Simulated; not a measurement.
# Electron scattering at the Σ3 (111) boundary in bcc Ta with Cu (substitutional)

Wanted: what the Σ3 (111) boundary in bcc Ta with Cu (substitutional) costs an interconnect.

Program: an electronic-structure code. Level of theory: plane-wave DFT, PBE, PAW files; relaxation of a bicrystal slab with its lowest layers held; PAW set soft_1, in the first sound run; inputs show where later runs differ. Results are calculated unless marked as measured.

### Step 1. The starting structure

The cell holds 19 atoms: 18 Ta and 1 Cu. Its edges and angles: a = 4.671 Å, b = 4.671 Å, c = 29.114 Å, α = 90.0°, β = 90.0°, γ = 120.0°. It derives from Ta. built on the (1 1 1) plane; 2 overlapping atoms removed and the grains opened by 0 Å. Vacuum lies along c.

### Step 2. Relaxing the bicrystal

The boundary is built by mirroring the lower grain in the boundary plane and removing any atoms that overlap; then the Cu is put in at the boundary. A thin bicrystal slab is relaxed first, with the lowest layers held and the upper grain free to shift and open.

Contents of input.yaml:

```yaml
crystal:
  lattice:
    - [4.6705251426, 0.0, 0.0]
    - [-2.3352625713, 4.0447934225, 0.0]
    - [0.0, 0.0, 29.1139720975]
  atoms:
    - { symbol: Ta, position: [0.3333333334, 0.6666666667, 0.171738847] }
    - { symbol: Ta, position: [0.6666666667, 0.3333333334, 0.2044848753] }
    - { symbol: Ta, position: [0.0, 0.0, 0.2372309035] }
    - { symbol: Ta, position: [0.3333333334, 0.6666666667, 0.2699769317] }
    - { symbol: Ta, position: [0.6666666667, 0.3333333334, 0.30272296] }
    - { symbol: Ta, position: [0.0, 0.0, 0.3354689882] }
    - { symbol: Ta, position: [0.3333333333, 0.6666666667, 0.3682150165] }
    - { symbol: Ta, position: [0.6666666667, 0.3333333333, 0.4009610447] }
    - { symbol: Cu, position: [0.0, 0.0, 0.4337070729] }
    - { symbol: Ta, position: [0.3333333333, 0.6666666667, 0.4991991294] }
    - { symbol: Ta, position: [0.0, 0.0, 0.5319451577] }
    - { symbol: Ta, position: [0.6666666667, 0.3333333334, 0.5646911859] }
    - { symbol: Ta, position: [0.3333333334, 0.6666666667, 0.5974372141] }
    - { symbol: Ta, position: [0.0, 0.0, 0.6301832424] }
    - { symbol: Ta, position: [0.6666666667, 0.3333333334, 0.6629292706] }
    - { symbol: Ta, position: [0.3333333334, 0.6666666667, 0.6956752989] }
    - { symbol: Ta, position: [0.0, 1.0e-10, 0.7284213271] }
    - { symbol: Ta, position: [0.6666666667, 0.3333333334, 0.7611673553] }
    - { symbol: Ta, position: [0.3333333334, 0.6666666668, 0.7939133836] }
kpoints:
  mp_grid: { grid: [6, 6, 1] }
hamiltonian:
  xc: pbe
  pseudopotentials: { kind: paw, paw: { folder: soft_1 } }
scf:
  occupations: { method: fermi_dirac, width: 0.1 }
relax:
  f_tol: 0.03
  max_steps: 80
  constraints: [{ sites: [0, 1, 2, 3] }]
```

Run with:

```
$ dft run input.yaml --threads 4 --pin off --max-ram 15360MiB --backend cpu --events-out ev --progress --plain --runs-dir out
```

Numbers of over 12 decimals in the logs are rounded to 6 here.

Log:

```text
Engine: dft, x86_64-unknown-linux-gnu
Pseudopotentials: kind: paw
Pseudopotential: Ta, paw, valence charge 13, recommended cutoff 420 eV (normal), soft_1/Ta.paw
Pseudopotential: Cu, paw, valence charge 19, recommended cutoff 420 eV (normal), soft_1/Cu.paw
Functional definition: PBE
  parameter kappa = 0.804
  parameter beta = 0.066725
  exchange = pbe_x(kappa = kappa, mu = beta*pi^2/3)
  correlation = pbe_c(beta = beta)
Crystal: 19 atoms, lattice volume = 550.001 Å³
Basis set: ecut = 420 eV, 10783 PW (Γ), exchange–correlation on 64×64×400 points (8 copies of the dense FFT grid, shifted against one another)
Bands: 152, of which v1, the nominal top of the filled ones, is band 127 counted from 1 (126 counted from 0)
Symmetry: 6 space group operations
Space group: P3m1 (ITA 156), of the structure as read, at distance tolerance 8.2e-5 Å
k-points: 7 of 36 (time reversal used)
Non-local potential: Ta, projectors of the file, l = 0: 3, l = 1: 2, l = 2: 2, l = 3: 1
Non-local potential: Cu, projectors of the file, l = 0: 3, l = 1: 2, l = 2: 3, l = 3: 1
PAW form: soft (Blöchl's): semilocal exchange-correlation on the pseudo side does not see the compensation charge
PAW one-centre angular grid: Ta, 590 points (default); XC on 64 Gauss nodes
PAW one-centre angular grid: Cu, 590 points (default); XC on 64 Gauss nodes
Initial density: superposition of atomic densities (neutral atoms: chi_scale 0, normalization atom)
Initial wavefunctions: pseudopotential atomic-orbital guess
Functional: x = pbe(κ = 0.804, μ = 0.219515), c = pbe(β = 0.066725)
SCF iter   1: F=—  HF=-185436.052158 eV  |F-HF|=—  |Δ(HF+E_count)|=         —  Δρ=3.44e-1  dr2=1.05e3  ethr=3.10e-3  ⟨swp⟩=8.7  Hψ=4865  notcnv=0
preconditioner: auto → LDOS  [metal: Δε(μ)=0.012 eV  Ē_g=4.190 eV  σ=0.100 eV  W_gap=0.03  n_scr=124 (ndim 8)  ℏωp=15.9 eV  f_vac=0.277  D(μ)=19.21/eV (n_scr^D=136)  β→1.0]
SCF iter   2: F=—  HF=-185422.819089 eV  |F-HF|=—  |Δ(HF+E_count)|=    1.32e1  Δρ=9.69e-2  dr2=6.15e2  ethr=3.10e-3  ⟨swp⟩=15.9  Hψ=6584  notcnv=0  defer=4
SCF iter   3: F=—  HF=-185419.418126 eV  |F-HF|=—  |Δ(HF+E_count)|=    3.40e0  Δρ=1.01e-1  dr2=6.55e1  ethr=3.10e-3  ⟨swp⟩=9.0  Hψ=3786  notcnv=0  defer=7
SCF iter   4: F=—  HF=-185413.363182 eV  |F-HF|=—  |Δ(HF+E_count)|=    6.05e0  Δρ=1.37e-2  dr2=4.67e0  ethr=3.10e-3  ⟨swp⟩=6.7  Hψ=3410  notcnv=0  defer=6
SCF iter   5: F=—  HF=-185413.418445 eV  |F-HF|=—  |Δ(HF+E_count)|=   5.53e-2  Δρ=2.48e-2  dr2=4.23e0  ethr=1.85e-3  ⟨swp⟩=3.3  Hψ=2294  notcnv=0  defer=4
SCF iter   6: F=—  HF=-185413.251844 eV  |F-HF|=—  |Δ(HF+E_count)|=   1.67e-1  Δρ=3.96e-3  dr2=6.23e-1  ethr=1.67e-3  ⟨swp⟩=2.3  Hψ=1652  notcnv=0  defer=4
SCF iter   7: F=—  HF=-185413.233452 eV  |F-HF|=—  |Δ(HF+E_count)|=   1.84e-2  Δρ=2.69e-3  dr2=1.65e-1  ethr=2.46e-4  ⟨swp⟩=2.3  Hψ=1281  notcnv=0  defer=4
SCF iter   8: F=—  HF=-185413.232639 eV  |F-HF|=—  |Δ(HF+E_count)|=   8.13e-4  Δρ=2.44e-3  dr2=7.50e-2  ethr=6.50e-5  ⟨swp⟩=2.1  Hψ=1262  notcnv=0  defer=3
SCF iter   9: F=—  HF=-185413.229334 eV  |F-HF|=—  |Δ(HF+E_count)|=   3.30e-3  Δρ=7.95e-4  dr2=5.08e-3  ethr=2.96e-5  ⟨swp⟩=2.3  Hψ=1252  notcnv=0  defer=4
SCF iter  10: F=—  HF=-185413.229077 eV  |F-HF|=—  |Δ(HF+E_count)|=   2.57e-4  Δρ=1.95e-4  dr2=7.07e-4  ethr=2.01e-6  ⟨swp⟩=2.1  Hψ=1447  notcnv=0  defer=4
SCF iter  11: F=—  HF=-185413.229102 eV  |F-HF|=—  |Δ(HF+E_count)|=   2.56e-5  Δρ=9.94e-5  dr2=1.15e-4  ethr=2.79e-7  ⟨swp⟩=2.1  Hψ=1435  notcnv=0  defer=4
SCF iter  12: F=-185413.229098 eV  HF=-185413.229098 eV  |F-HF|=2.87e-7  |Δ(HF+E_count)|=   4.15e-6  Δρ=9.52e-6  dr2=9.31e-7  ethr=8.89e-9  ⟨swp⟩=3.3  Hψ=3648  notcnv=0
SCF 1 converged in 12 iterations: F = -185413.229098 eV  dr2 = 9.31e-7
  greatest PAW one-centre occupation: 0.999 electrons in one spin orbital (limit 2), on the Cu atom at site 8 (counted from 0), in its partial waves of l = 0
relax step   1: F+E_penalty+E_count = -185413.22909796 eV  Δ(F+E_penalty+E_count) = +0.000e0 eV  max|allowed force component| = 1.836e0 eV/Å  Δτ_max = 0.0000 Å  (12 SCF iters, dr2 threshold 2.25e-5 eV, accepted)
Initial density: handed on by an earlier stage of this run
Initial wavefunctions: those handed on with the density
SCF iter   1: F=—  HF=-185414.237268 eV  |F-HF|=—  |Δ(HF+E_count)|=         —  Δρ=1.24e-2  dr2=7.89e0  ethr=3.10e-3  ⟨swp⟩=6.7  Hψ=2273  notcnv=0  defer=6
preconditioner: auto → LDOS  [metal: Δε(μ)=0.007 eV  Ē_g=3.705 eV  σ=0.100 eV  W_gap=0.02  n_scr=124 (ndim 8)  ℏωp=15.9 eV  f_vac=0.287  D(μ)=27.20/eV (n_scr^D=242)  β→1.0]
SCF iter   2: F=—  HF=-185413.962409 eV  |F-HF|=—  |Δ(HF+E_count)|=   2.75e-1  Δρ=6.75e-3  dr2=5.96e-1  ethr=3.10e-3  ⟨swp⟩=2.6  Hψ=1351  notcnv=0  defer=7
SCF iter   3: F=—  HF=-185413.949519 eV  |F-HF|=—  |Δ(HF+E_count)|=   1.29e-2  Δρ=7.96e-3  dr2=2.90e-1  ethr=2.36e-4  ⟨swp⟩=2.3  Hψ=2116  notcnv=0  defer=7
SCF iter   4: F=—  HF=-185413.912144 eV  |F-HF|=—  |Δ(HF+E_count)|=   3.74e-2  Δρ=1.46e-3  dr2=3.16e-2  ethr=1.15e-4  ⟨swp⟩=2.0  Hψ=2134  notcnv=0  defer=7
SCF iter   5: F=—  HF=-185413.909355 eV  |F-HF|=—  |Δ(HF+E_count)|=   2.79e-3  Δρ=3.92e-4  dr2=3.64e-3  ethr=1.25e-5  ⟨swp⟩=2.0  Hψ=1402  notcnv=0  defer=7
SCF iter   6: F=—  HF=-185413.909355 eV  |F-HF|=—  |Δ(HF+E_count)|=   7.31e-8  Δρ=1.32e-4  dr2=3.69e-4  ethr=1.44e-6  ⟨swp⟩=2.0  Hψ=1342  notcnv=0  defer=7
SCF iter   7: F=-185413.909365 eV  HF=-185413.909385 eV  |F-HF|=2.03e-5  |Δ(HF+E_count)|=   3.01e-5  Δρ=3.75e-5  dr2=3.12e-5  ethr=3.95e-8  ⟨swp⟩=3.3  Hψ=4132  notcnv=0
SCF 2 converged in 7 iterations: F = -185413.909365 eV  dr2 = 3.12e-5
relax step   2: F+E_penalty+E_count = -185413.90936511 eV  Δ(F+E_penalty+E_count) = -6.803e-1 eV  max|allowed force component| = 7.987e-1 eV/Å  Δτ_max = 0.1948 Å  (7 SCF iters, dr2 threshold 1.00e-4 eV, accepted)
SCF iter   1: F=—  HF=-185414.846238 eV  |F-HF|=—  |Δ(HF+E_count)|=         —  Δρ=1.54e-2  dr2=2.19e1  ethr=3.10e-3  ⟨swp⟩=7.3  Hψ=2862  notcnv=0  defer=3
preconditioner: auto → LDOS  [metal: Δε(μ)=0.030 eV  Ē_g=3.754 eV  σ=0.100 eV  W_gap=0.08  n_scr=124 (ndim 8)  ℏωp=15.9 eV  f_vac=0.293  D(μ)=25.96/eV (n_scr^D=230)  β→1.0]
SCF iter   2: F=—  HF=-185414.491994 eV  |F-HF|=—  |Δ(HF+E_count)|=   3.54e-1  Δρ=6.98e-3  dr2=5.21e-1  ethr=3.10e-3  ⟨swp⟩=2.3  Hψ=1293  notcnv=0  defer=2
SCF iter   3: F=—  HF=-185414.549689 eV  |F-HF|=—  |Δ(HF+E_count)|=   5.77e-2  Δρ=1.37e-2  dr2=7.31e-1  ethr=2.06e-4  ⟨swp⟩=2.0  Hψ=2120  notcnv=0  defer=4
SCF iter   4: F=—  HF=-185414.455293 eV  |F-HF|=—  |Δ(HF+E_count)|=   9.44e-2  Δρ=3.35e-3  dr2=4.06e-2  ethr=2.06e-4  ⟨swp⟩=2.0  Hψ=2277  notcnv=0  defer=2
SCF iter   5: F=—  HF=-185414.449258 eV  |F-HF|=—  |Δ(HF+E_count)|=   6.03e-3  Δρ=3.02e-4  dr2=1.06e-3  ethr=1.60e-5  ⟨swp⟩=2.0  Hψ=1955  notcnv=0  defer=2
SCF iter   6: F=—  HF=-185414.449309 eV  |F-HF|=—  |Δ(HF+E_count)|=   5.10e-5  Δρ=1.84e-4  dr2=3.26e-4  ethr=4.17e-7  ⟨swp⟩=2.7  Hψ=1446  notcnv=0  defer=2
SCF iter   7: F=—  HF=-185414.449295 eV  |F-HF|=—  |Δ(HF+E_count)|=   1.44e-5  Δρ=5.46e-5  dr2=5.16e-5  ethr=1.29e-7  ⟨swp⟩=2.0  Hψ=1411  notcnv=0  defer=2
SCF iter   8: F=-185414.449288 eV  HF=-185414.449292 eV  |F-HF|=3.87e-6  |Δ(HF+E_count)|=   3.41e-6  Δρ=2.08e-5  dr2=5.81e-6  ethr=1.58e-8  ⟨swp⟩=4.7  Hψ=3324  notcnv=0
SCF 3 converged in 8 iterations: F = -185414.449288 eV  dr2 = 5.81e-6
relax step   3: F+E_penalty+E_count = -185414.44928785 eV  Δ(F+E_penalty+E_count) = -5.399e-1 eV  max|allowed force component| = 7.277e-1 eV/Å  Δτ_max = 0.1943 Å  (8 SCF iters, dr2 threshold 3.99e-5 eV, accepted)
[... from here on, the SCF cycles and remarks between the steps are left out ...]
relax step   4: F+E_penalty+E_count = -185414.84972987 eV  Δ(F+E_penalty+E_count) = -4.004e-1 eV  max|allowed force component| = 6.274e-1 eV/Å  Δτ_max = 0.1945 Å  (7 SCF iters, dr2 threshold 1.00e-4 eV, accepted)
relax step   5: F+E_penalty+E_count = -185415.13602350 eV  Δ(F+E_penalty+E_count) = -2.863e-1 eV  max|allowed force component| = 2.399e-1 eV/Å  Δτ_max = 0.1946 Å  (7 SCF iters, dr2 threshold 1.00e-4 eV, accepted)
relax step   6: F+E_penalty+E_count = -185415.39383124 eV  Δ(F+E_penalty+E_count) = -2.578e-1 eV  max|allowed force component| = 3.678e-1 eV/Å  Δτ_max = 0.2000 Å  (8 SCF iters, dr2 threshold 8.42e-6 eV, accepted)
relax step   7: F+E_penalty+E_count = -185415.56042994 eV  Δ(F+E_penalty+E_count) = -1.666e-1 eV  max|allowed force component| = 4.183e-1 eV/Å  Δτ_max = 0.1947 Å  (8 SCF iters, dr2 threshold 1.98e-5 eV, accepted)
relax step   8: F+E_penalty+E_count = -185415.67825181 eV  Δ(F+E_penalty+E_count) = -1.178e-1 eV  max|allowed force component| = 1.764e-1 eV/Å  Δτ_max = 0.2000 Å  (7 SCF iters, dr2 threshold 1.00e-4 eV, accepted)
relax step   9: F+E_penalty+E_count = -185415.70434088 eV  Δ(F+E_penalty+E_count) = -2.609e-2 eV  max|allowed force component| = 1.910e-1 eV/Å  Δτ_max = 0.1943 Å  (8 SCF iters, dr2 threshold 5.53e-6 eV, accepted)
relax step  10: F+E_penalty+E_count = -185415.70998032 eV  Δ(F+E_penalty+E_count) = -5.639e-3 eV  max|allowed force component| = 1.557e-2 eV/Å  Δτ_max = 0.0410 Å  (6 SCF iters, dr2 threshold 6.49e-6 eV, accepted)
iter 1 solved again at ethr=1.22e-9 eV; its pass at ethr=3.10e-3 eV (dr2=3.09e-6 eV) is discarded
SCF iter   1: F=—  HF=-185415.709989 eV  |F-HF|=—  |Δ(HF+E_count)|=         —  Δρ=2.23e-5  dr2=3.09e-6  ethr=1.22e-9  ⟨swp⟩=2.0  Hψ=2576  notcnv=0  defer=2
preconditioner: auto → LDOS  [metal: Δε(μ)=0.005 eV  Ē_g=3.911 eV  σ=0.100 eV  W_gap=0.01  n_scr=124 (ndim 8)  ℏωp=15.9 eV  f_vac=0.323  D(μ)=24.80/eV (n_scr^D=218)  β→1.0]
SCF iter   2: F=—  HF=-185415.709984 eV  |F-HF|=—  |Δ(HF+E_count)|=   4.56e-6  Δρ=4.14e-5  dr2=5.85e-6  ethr=1.22e-9  ⟨swp⟩=2.0  Hψ=2028  notcnv=0  defer=2
SCF iter   3: F=—  HF=-185415.709983 eV  |F-HF|=—  |Δ(HF+E_count)|=   9.48e-7  Δρ=1.02e-5  dr2=4.08e-7  ethr=1.22e-9  ⟨swp⟩=2.0  Hψ=2040  notcnv=0  defer=2
SCF iter   4: F=-185415.709983 eV  HF=-185415.709983 eV  |F-HF|=5.54e-8  |Δ(HF+E_count)|=   7.97e-8  Δρ=1.89e-6  dr2=7.07e-8  ethr=3.95e-11  ⟨swp⟩=3.0  Hψ=4003  notcnv=0
SCF 11 converged in 4 iterations: F = -185415.709983 eV  dr2 = 7.07e-8
relax step  11: F+E_penalty+E_count = -185415.70998286 eV  Δ(F+E_penalty+E_count) = -2.535e-6 eV  max|allowed force component| = 1.588e-2 eV/Å  Δτ_max = 0.0000 Å  (4 SCF iters, accepted)
SCF converged after 4 iterations
Free energy (F): -185415.709983 eV
Harris-Foulkes:  -185415.709983 eV  (|F-HF|=5.54e-8)
Internal energy: -185414.906787 eV  (E = F + TS)
E sigma→0 (E₀):  -185415.308385 eV
Entropy (-TS):   -0.803196 eV (-42.273 meV/atom)
Fermi energy:    10.003516 eV
--- Per-component energies (eV) ---
  E_band       = -4416.747622
  E_kinetic    = 7327.694289
  E_local      = -240315.811860  (includes V_loc(G=0)·N_el)
  E_nonlocal   = 682.945817
  E_hartree    = 117376.198039
  E_xc         = -5840.480007
  E_vxc        = -4279.819270  (∫ρ·V_xc dr)
  E_paw        = -151291.179336  (= ΣΔE_a)
  E_vpaw       = -2584.208655  (= ΣTr[D̂ρ^β])
  E_aug_tail   = 0.002696  (compensation charges beyond the density's cutoff)
  E_ewald      = 86645.723574
  E_smearing   = -0.803196  (= −TS)
  E_closure    = -0.000000  (closes the sum)
  Σ components = -185415.709983   (vs F -185415.709983, Δ=0.00e0)
--- Forces (eV/Å), atoms counted from 1 ---
  atom   1  Ta     0.00000000     0.00000000     1.74199756
  atom   2  Ta     0.00000000    -0.00000000     0.22049231
  atom   3  Ta     0.00000000    -0.00000000    -1.49556994
  atom   4  Ta     0.00000000    -0.00000000    -0.49247335
  atom   5  Ta     0.00000000     0.00000000     0.00089451
  atom   6  Ta    -0.00000000    -0.00000000    -0.00060685
  atom   7  Ta    -0.00000000    -0.00000000     0.01444431
  atom   8  Ta     0.00000000    -0.00000000     0.00411330
  atom   9  Cu     0.00000000     0.00000000     0.00575697
  atom  10  Ta     0.00000000    -0.00000000    -0.00738307
  atom  11  Ta    -0.00000000    -0.00000000     0.00776518
  atom  12  Ta     0.00000000     0.00000000    -0.00749831
  atom  13  Ta    -0.00000000     0.00000000    -0.00334994
  atom  14  Ta     0.00000000    -0.00000000    -0.00504238
  atom  15  Ta     0.00000000     0.00000000     0.01587954
  atom  16  Ta     0.00000000     0.00000000    -0.00179206
  atom  17  Ta     0.00000000    -0.00000000    -0.00698092
  atom  18  Ta     0.00000000    -0.00000000     0.00508583
  atom  19  Ta     0.00000000     0.00000000     0.00446260
  max |Σ_I F_I| component: 1.95e-4 eV/Å
--- Relaxed structure (11 steps of the walk, 11 accepted, 0 SCFs on fresh bases) ---
  F+E_penalty+E_count = -185415.70998286 eV   max|allowed force component| = 1.588e-2 eV/Å
  atoms:
    - { symbol: Ta, position: [0.333333, 0.666667, 0.171738847] }
    - { symbol: Ta, position: [0.666667, 0.333333, 0.204485] }
    - { symbol: Ta, position: [0, 0, 0.237231] }
    - { symbol: Ta, position: [0.333333, 0.666667, 0.2699769317] }
    - { symbol: Ta, position: [0.666667, 0.333333, 0.303376] }
    - { symbol: Ta, position: [0, 0, 0.331200] }
    - { symbol: Ta, position: [0.333333, 0.666667, 0.368924] }
    - { symbol: Ta, position: [0.666667, 0.333333, 0.416240] }
    - { symbol: Cu, position: [0, 0, 0.416418] }
    - { symbol: Ta, position: [0.333333, 0.666667, 0.463882] }
    - { symbol: Ta, position: [0, 0, 0.501758] }
    - { symbol: Ta, position: [0.666667, 0.333333, 0.528656] }
    - { symbol: Ta, position: [0.333333, 0.666667, 0.561626] }
    - { symbol: Ta, position: [0, 0, 0.597375] }
    - { symbol: Ta, position: [0.666667, 0.333333, 0.628395] }
    - { symbol: Ta, position: [0.333333, 0.666667, 0.660311] }
    - { symbol: Ta, position: [-1.3470690672244858e-17, 2.2750140254173853e-18, 0.698281] }
    - { symbol: Ta, position: [0.666667, 0.333333, 0.724712] }
    - { symbol: Ta, position: [0.333333, 0.666667, 0.750899] }
```

Run time: 99 s. Hardware: 4 threads of AMD EPYC 9R14 (Zen 4), shared host; peak memory 1.9 GiB.

Relaxation path:

```
step  energy less that of the first step (eV)  largest force component (eV/Å)
   1                                   0.0000                          1.8357
   2                                  -0.6803                          0.7987
   3                                  -1.2202                          0.7277
   4                                  -1.6206                          0.6274
   5                                  -1.9069                          0.2399
   6                                  -2.1647                          0.3678
   7                                  -2.3313                          0.4183
   8                                  -2.4492                          0.1764
   9                                  -2.4752                          0.1910
  10                                  -2.4809                          0.0156
  11                                  -2.4809                          0.0159
```

The run keeps the 6 symmetry operations that it works with, so distortions that break them were not tested.

The atoms that moved most (Å):

```
atom     dx     dy      dz  length
Ta19  0.000  0.000  -1.252   1.252
Ta18  0.000  0.000  -1.061   1.061
Ta12  0.000  0.000  -1.049   1.049
Ta13  0.000  0.000  -1.043   1.043
Ta16  0.000  0.000  -1.030   1.030
Ta10  0.000  0.000  -1.028   1.028
Ta15  0.000  0.000  -1.005   1.005
Ta14  0.000  0.000  -0.955   0.955
```

The relaxed structure:

```cif
data_structure
_symmetry_space_group_name_H-M 'P 1'
_symmetry_Int_Tables_number 1
_cell_length_a 4.6705
_cell_length_b 4.6705
_cell_length_c 29.1140
_cell_angle_alpha 90.000
_cell_angle_beta 90.000
_cell_angle_gamma 120.000
_cell_volume 550.00
loop_
_atom_site_label
_atom_site_type_symbol
_atom_site_fract_x
_atom_site_fract_y
_atom_site_fract_z
_atom_site_occupancy
Ta1 Ta 0.33333 0.66667 0.17174 1
Ta2 Ta 0.66667 0.33333 0.20448 1
Ta3 Ta 0.00000 0.00000 0.23723 1
Ta4 Ta 0.33333 0.66667 0.26998 1
Ta5 Ta 0.66667 0.33333 0.30338 1
Ta6 Ta 0.00000 0.00000 0.33120 1
Ta7 Ta 0.33333 0.66667 0.36892 1
Ta8 Ta 0.66667 0.33333 0.41624 1
Cu9 Cu 0.00000 0.00000 0.41642 1
Ta10 Ta 0.33333 0.66667 0.46388 1
Ta11 Ta 0.00000 0.00000 0.50176 1
Ta12 Ta 0.66667 0.33333 0.52866 1
Ta13 Ta 0.33333 0.66667 0.56163 1
Ta14 Ta 0.00000 0.00000 0.59738 1
Ta15 Ta 0.66667 0.33333 0.62840 1
Ta16 Ta 0.33333 0.66667 0.66031 1
Ta17 Ta 0.00000 0.00000 0.69828 1
Ta18 Ta 0.66667 0.33333 0.72471 1
Ta19 Ta 0.33333 0.66667 0.75090 1
```

This step gave:

```yaml
free_energy: -185415.7100 eV
energy_at_zero_smearing: -185415.3084 eV
fermi_energy: 10.00 eV
```

The largest force component on a free atom ends at 0.016 eV/Å, under the tolerance of 0.03, after 11 steps.

(Continued in part 2 of 2.)

[Logs are printed without paths, hosts, clocks, repeated set-up lines and the standing remarks that a program may print on its own settings, such as how far it seeks lower states.]

[Hosts, paths, dates, database ids (printed as entryN), source tags and the programs' standing remarks are cut or masked in the printed files.]
